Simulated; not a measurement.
# KTaSe3 (built on the sites of a database entry of KTaO3): following an unstable mode, part 2 of 2

Aim: this structure of KTaSe3 (built on the sites of a database entry of KTaO3) is to be tested for unstable modes, and one is followed downhill.

DFT LDA, scalar-relativistic, plane waves, PAW.

So far, highest frequency on the path or at a solved wavevector (cm⁻¹): step 2 (the dispersion) 304. Also lowest frequency on the path (cm⁻¹): step 2 -50.9.

The structure was built from a prototype and need not be the compound's stable phase.

**6. Relaxing from the distorted cell**

Starting from the lowest point found, all atoms and the cell are let go, so that strain and other modes of the same symmetry can join in.

Input file input.yaml:

```yaml
crystal:
  lattice:
    - [4.9981413134, 4.9981413134, 0.0]
    - [4.9981413134, 0.0, 4.9981413134]
    - [4.9981413134, 0.0, -4.9981413134]
  atoms:
    - { symbol: K, position: [0.5, 0.25, 0.75] }
    - { symbol: K, position: [0.5, 0.75, 0.25] }
    - { symbol: Ta, position: [0.0, 0.0, 0.0] }
    - { symbol: Ta, position: [0.0, 0.5, 0.5] }
    - { symbol: Se, position: [0.0, 0.7818316382, 0.7181683618] }
    - { symbol: Se, position: [0.0, 0.2181683618, 0.2818316382] }
    - { symbol: Se, position: [0.5, 0.7818316382, 0.7181683618] }
    - { symbol: Se, position: [0.5, 0.2181683618, 0.2818316382] }
    - { symbol: Se, position: [0.0636632763, 0.6863367237, 0.1863367237] }
    - { symbol: Se, position: [-0.0636632763, 0.3136632763, 0.8136632763] }
kpoints:
  mp_grid: { grid: [6, 6, 6] }
hamiltonian:
  xc: lda
scf:
  occupations: { method: methfessel_paxton, width: 0.15 }
output:
  forces: true
  stress: true
  eigenvalues: true
relax:
  adjacent_minimum: "off"
  f_tol: 0.002
  max_steps: 120
  cell: { stress_tol: 0.03 }
```

Started as:

```
> dft run input.yaml --threads 8 --pin off --max-ram 14336MiB --backend cpu --events-out ev --progress --plain --runs-dir out
```

Numbers of over 12 decimals in the logs are rounded to 6 here.

Log:

```text
[...]
Crystal: 10 atoms, lattice volume = 249.721 Å³
Basis set: ecut = 420 eV, 4909 PW (Γ)
Bands: 84, of which v1, the nominal top of the filled ones, is band 70 counted from 1 (69 counted from 0)
Symmetry: 8 space group operations
[...]
k-points: 46 of 216
[...]
SCF iter   1: F=—  HF=-54665.232486 eV  |F-HF|=—  |Δ(HF+E_count)|=         —  Δρ=5.66e-3  dr2=8.65e-2  ethr=1.77e-3  ⟨swp⟩=6.1  Hψ=13749  notcnv=0  defer=3
[...]
SCF iter   7: F=-54665.218735 eV  HF=-54665.218735 eV  |F-HF|=2.65e-9  |Δ(HF+E_count)|=   1.29e-7  S|Δr|=    0.00e0  Δρ=3.04e-6  dr2=1.50e-8  ethr=7.14e-11  ⟨swp⟩=9.5  Hψ=17632  notcnv=0
SCF 1 converged in 7 iterations: F = -54665.218735 eV  dr2 = 1.50e-8
[...]
relax step   1: F+E_penalty+E_count = -54665.21873458 eV  Δ(F+E_penalty+E_count) = +0.000e0 eV  max|allowed force component| = 1.072e-1 eV/Å  Δτ_max = 0.0000 Å  P = -1.324 GPa  Ω = 249.721 Å³  (7 SCF iters, dr2 threshold 1.00e-7 eV, accepted)
Crystal: 10 atoms, lattice volume = 242.604 Å³
Basis set: ecut = 420 eV, 4753 PW (Γ)
[...]
SCF iter   6: F=-54665.276659 eV  HF=-54665.276659 eV  |F-HF|=1.17e-7  |Δ(HF+E_count)|=   3.86e-8  S|Δr|=    0.00e0  Δρ=1.16e-5  dr2=2.22e-7  ethr=7.14e-10  ⟨swp⟩=7.0  Hψ=17496  notcnv=0
SCF 2 converged in 6 iterations: F = -54665.276659 eV  dr2 = 2.22e-7
relax step   2: F+E_penalty+E_count = -54665.27665851 eV  Δ(F+E_penalty+E_count) = -5.792e-2 eV  max|allowed force component| = 1.236e-1 eV/Å  Δτ_max = 0.0382 Å  P = +0.564 GPa  Ω = 242.604 Å³  energy of the carried Pulay correction = +1.132e-3 eV  (6 SCF iters, dr2 threshold 1.00e-6 eV, accepted)
Crystal: 10 atoms, lattice volume = 242.165 Å³
Basis set: ecut = 420 eV, 4749 PW (Γ)
[...]
SCF iter   7: F=-54665.296036 eV  HF=-54665.296036 eV  |F-HF|=8.88e-8  |Δ(HF+E_count)|=   2.79e-7  S|Δr|=    0.00e0  Δρ=7.68e-6  dr2=1.54e-7  ethr=6.82e-10  ⟨swp⟩=6.2  Hψ=15880  notcnv=0
SCF 3 converged in 7 iterations: F = -54665.296036 eV  dr2 = 1.54e-7
relax step   3: F+E_penalty+E_count = -54665.29603592 eV  Δ(F+E_penalty+E_count) = -1.938e-2 eV  max|allowed force component| = 7.820e-2 eV/Å  Δτ_max = 0.0715 Å  P = +0.227 GPa  Ω = 242.165 Å³  energy of the carried Pulay correction = +1.203e-3 eV  (7 SCF iters, dr2 threshold 9.55e-7 eV, accepted)
[...]
relax step   4: F+E_penalty+E_count = -54665.29769660 eV  Δ(F+E_penalty+E_count) = -1.661e-3 eV  max|allowed force component| = 7.234e-2 eV/Å  Δτ_max = 0.0656 Å  P = -0.162 GPa  Ω = 242.354 Å³  energy of the carried Pulay correction = +1.172e-3 eV  (7 SCF iters, dr2 threshold 6.26e-7 eV, accepted)
[...]
relax step   5: F+E_penalty+E_count = -54665.30133709 eV  Δ(F+E_penalty+E_count) = -3.640e-3 eV  max|allowed force component| = 7.276e-3 eV/Å  Δτ_max = 0.0288 Å  P = +0.017 GPa  Ω = 242.319 Å³  energy of the carried Pulay correction = +1.178e-3 eV  (6 SCF iters, dr2 threshold 3.27e-7 eV, accepted)
[...]
relax step   6: F+E_penalty+E_count = -54665.30125813 eV  Δ(F+E_penalty+E_count) = +7.896e-5 eV  max|allowed force component| = 1.242e-2 eV/Å  Δτ_max = 0.0102 Å  P = -0.030 GPa  Ω = 242.532 Å³  energy of the carried Pulay correction = +1.143e-3 eV  (6 SCF iters, dr2 threshold 3.74e-9 eV, rejected (line search))
[...]
relax step   7: F+E_penalty+E_count = -54665.30139321 eV  Δ(F+E_penalty+E_count) = -5.612e-5 eV  max|allowed force component| = 1.942e-4 eV/Å  Δτ_max = 0.0040 Å  P = -0.001 GPa  Ω = 242.427 Å³  energy of the carried Pulay correction = +1.160e-3 eV  (8 SCF iters, accepted)
[...]
SCF iter   7: F=-54665.300301 eV  HF=-54665.300301 eV  |F-HF|=0.00e0  |Δ(HF+E_count)|=  2.18e-11  S|Δr|=    0.00e0  Δρ=3.60e-8  dr2=5.39e-13  ethr=1.00e-12  ⟨swp⟩=4.7  Hψ=14150  notcnv=0
SCF 8 converged in 7 iterations: F = -54665.300301 eV  dr2 = 5.39e-13
relax step   8: F+E_penalty+E_count = -54665.30030084 eV  Δ(F+E_penalty+E_count) = +1.092e-3 eV  max|allowed force component| = 1.950e-4 eV/Å  Δτ_max = 0.0000 Å  P = -0.003 GPa  Ω = 242.427 Å³  stress off target by 5.14e-3 GPa  SCF on the basis re-selected at this cell (its energy is not comparable with the rows above)  (7 SCF iters)
basis re-selected at this cell: Δ(F+E_penalty+E_count) = +1.092e-3 eV, ΔP = -0.002 GPa vs the last step (what re-selecting the basis moved, of the pressure what is left beyond the Pulay correction that the steps carried, after the strain that the cell walked since its last selection, with what the two solves' SCF thresholds leave and, on support functions, any second-order correction that the steps lacked; it is no m [...]
SCF converged after 7 iterations
[...]
Free energy (F): -54665.300301 eV
[...]
Internal energy: -54665.303578 eV  (E = F + TS)
E sigma→0 (E₀):  -54665.301120 eV
Entropy (-TS):   0.003277 eV (0.328 meV/atom)
Fermi energy:    8.630845 eV
[...]
--- Forces (eV/Å), atoms counted from 1 ---
  atom   1  K     -0.00013831     0.00013831     0.00000000
  atom   2  K      0.00013831    -0.00013831     0.00000000
  atom   3  Ta     0.00000000     0.00000000     0.00000000
  atom   4  Ta     0.00000000     0.00000000     0.00000000
  atom   5  Se     0.00000000     0.00000000    -0.00019500
  atom   6  Se    -0.00000000    -0.00000000     0.00019500
  atom   7  Se     0.00000000     0.00000000    -0.00019500
  atom   8  Se     0.00000000     0.00000000     0.00019500
  atom   9  Se     0.00014305    -0.00014305     0.00000000
  atom  10  Se    -0.00014305     0.00014305     0.00000000
  max |Σ_I F_I| component: 4.34e-19 eV/Å
--- Stress (GPa, compression-positive) ---
       -0.001777       0.000614       0.000000
        0.000614      -0.001777       0.000000
        0.000000       0.000000      -0.005138
  P = ⅓ Tr σ = -0.0029 GPa (-0.029 kbar)
--- Band table (eV; the first three rows and the last of 46) ---
  k-point 0: bands = [... 66 lower, 8.1462, 8.2045, 8.2529, 8.3495, 8.4873, 8.5571, 9.1304, 9.9481, ... 10 higher]
  k-point 1: bands = [... 66 lower, 8.0500, 8.0827, 8.4969, 8.5679, 8.6195, 8.8033, 9.0847, 10.2769, ... 10 higher]
  k-point 2: bands = [... 66 lower, 7.9957, 8.1681, 8.4134, 8.4587, 9.1620, 9.2969, 9.4660, 10.3453, ... 10 higher]
  k-point 45: bands = [... 66 lower, 7.1994, 7.5524, 7.5621, 8.2064, 9.2912, 9.9881, 10.0863, 10.2411, ... 10 higher]
--- Relaxed structure (7 steps of the walk, 6 accepted, 1 SCFs on fresh bases) ---
  F+E_penalty+E_count = -54665.30030084 eV   max|allowed force component| = 1.950e-4 eV/Å   (the final SCF, on the basis selected at the relaxed cell)
  cell:  # Å, volume = 242.4275 Å³
    - [4.906611, 4.906611, 0.0]
    - [4.976807, -0.070195, 4.894819]
    - [4.976807, -0.070195, -4.894819]
  atoms:
    - { symbol: K, position: [0.502548, 0.247452, 0.747452] }
    - { symbol: K, position: [0.497452, 0.752548, 0.252548] }
    - { symbol: Ta, position: [0, -2.6030528658613774e-19, 1.9089054349650206e-19] }
    - { symbol: Ta, position: [-1.734723475976807e-18, 0.5, 0.5] }
    - { symbol: Se, position: [3.469446951953614e-18, 0.793308, 0.706692] }
    - { symbol: Se, position: [-8.673617379884035e-19, 0.206692, 0.293308] }
    - { symbol: Se, position: [0.5, 0.793308, 0.706692] }
    - { symbol: Se, position: [0.500000, 0.206692, 0.293308] }
    - { symbol: Se, position: [0.076627, 0.673373, 0.173373] }
    - { symbol: Se, position: [-0.076627, 0.326627, 0.826627] }
```

Wall time 25 s (8 threads of AMD EPYC 9R45 (Zen 5), shared host); peak memory 1.6 GiB.

The steps of the relaxation:

```
step  energy less that of the first step (eV)  largest force component (eV/Å)  pressure (GPa)  volume (Å³)
   1                                   0.0000                          0.1072           -1.32       249.72
   2                                  -0.0579                          0.1236            0.56       242.60
   3                                  -0.0773                          0.0782            0.23       242.17
   4                                  -0.0790                          0.0723           -0.16       242.35
   5                                  -0.0826                          0.0073            0.02       242.32
   6                                  -0.0825                          0.0124           -0.03       242.53
   7                                  -0.0827                          0.0002            0.00       242.43
  8*                                  -0.0816                          0.0002            0.00       242.43
```

Relaxation steps marked * repeat the geometry before them on a plane-wave basis chosen anew for their cell, so energy and pressure can jump there. Relaxation step 6 was tried and not accepted.

The run keeps the 8 symmetry operations that it works with, so distortions that break them were not tested.

```csv
"conventional cell, symmetrised",before,after,change
a (Å),7.068,6.939,-1.8 %
b (Å),9.996,9.790,-2.1 %
c (Å),7.068,7.138,+1.0 %
volume (Å³/atom),24.97,24.24,-2.9 %
```

The atoms that moved most (Å, as changes of fractional coordinates times the final cell):

| atom | dx | dy | dz | length |
| --- | --- | --- | --- | --- |
| Se6 | 0.000 | 0.000 | -0.112 | 0.112 |
| Se8 | 0.000 | 0.000 | -0.112 | 0.112 |
| Se7 | 0.000 | 0.000 | 0.112 | 0.112 |
| Se5 | 0.000 | 0.000 | 0.112 | 0.112 |
| Se10 | 0.065 | -0.065 | 0.000 | 0.093 |
| Se9 | -0.065 | 0.065 | 0.000 | 0.093 |
| K2 | 0.013 | -0.013 | 0.000 | 0.018 |
| K1 | -0.013 | 0.013 | 0.000 | 0.018 |

The relaxed structure:

```cif
data_structure
_symmetry_space_group_name_H-M 'P 1'
_symmetry_Int_Tables_number 1
_cell_length_a 6.9390
_cell_length_b 6.9809
_cell_length_c 6.9809
_cell_angle_alpha 89.043
_cell_angle_beta 60.198
_cell_angle_gamma 60.198
_cell_volume 242.43
loop_
_atom_site_label
_atom_site_type_symbol
_atom_site_fract_x
_atom_site_fract_y
_atom_site_fract_z
_atom_site_occupancy
K1 K 0.50255 0.24745 0.74745 1
K2 K 0.49745 0.75255 0.25255 1
Ta3 Ta 0.00000 0.00000 0.00000 1
Ta4 Ta 0.00000 0.50000 0.50000 1
Se5 Se 0.00000 0.79331 0.70669 1
Se6 Se 0.00000 0.20669 0.29331 1
Se7 Se 0.50000 0.79331 0.70669 1
Se8 Se 0.50000 0.20669 0.29331 1
Se9 Se 0.07663 0.67337 0.17337 1
Se10 Se 0.92337 0.32663 0.82663 1
```

This step gave:

```yaml
pressure: -0.002898 GPa
volume_per_atom: 24.24 Å³
```

The distorted start has space group Imma; the relaxation ends in Imma.

**7. Outcome**

- unstable mode of the parent: q = (-0.5, -0.5, -0.5), 51i cm⁻¹
- depth at the lowest point sampled: 14.9 meV/atom
- largest atomic shift at that point: 0.45 Å
- space group reached (within 0.01 Å): Imma
- energy gained over the parent (first relaxation, on the mesh of the frozen mode): 23.0 meV/atom
- volume per atom, phase reached: 24.2 Å³

What this shows: Along this mode the structure falls into Imma, 23.0 meV/atom below the parent. At the parent's cell the well is 14.87 meV/atom deep on the steps tried, with its lowest point at a shift of 0.45 Å. Relaxing atoms and cell changes the gain by +8.11 meV/atom against the lowest step (energies at zero smearing). The modes of the phase reached were not computed on this path. Of the 4 patterns followed to their end from this parent, this one ends 14.7 meV/atom above the lowest, I4/mcm. Each path keeps the symmetry of its pattern, so a lower phase may lie along a pattern not tried. With no gap, or one that is small against the smearing, the frequencies hang on the k mesh and the smearing, most of all near Kohn anomalies. Spin-orbit coupling is left out, which can matter for the heavy elements here. The starting cell was built on a prototype and not taken from a measurement, so the phase need not exist.

[Logs are printed without paths, hosts, clocks, repeated set-up lines and the standing remarks that a program may print on its own settings, such as how far it seeks lower states.]

[Hosts, paths, dates, database ids (printed as entryN), source tags and the programs' standing remarks are cut or masked in the printed files.]
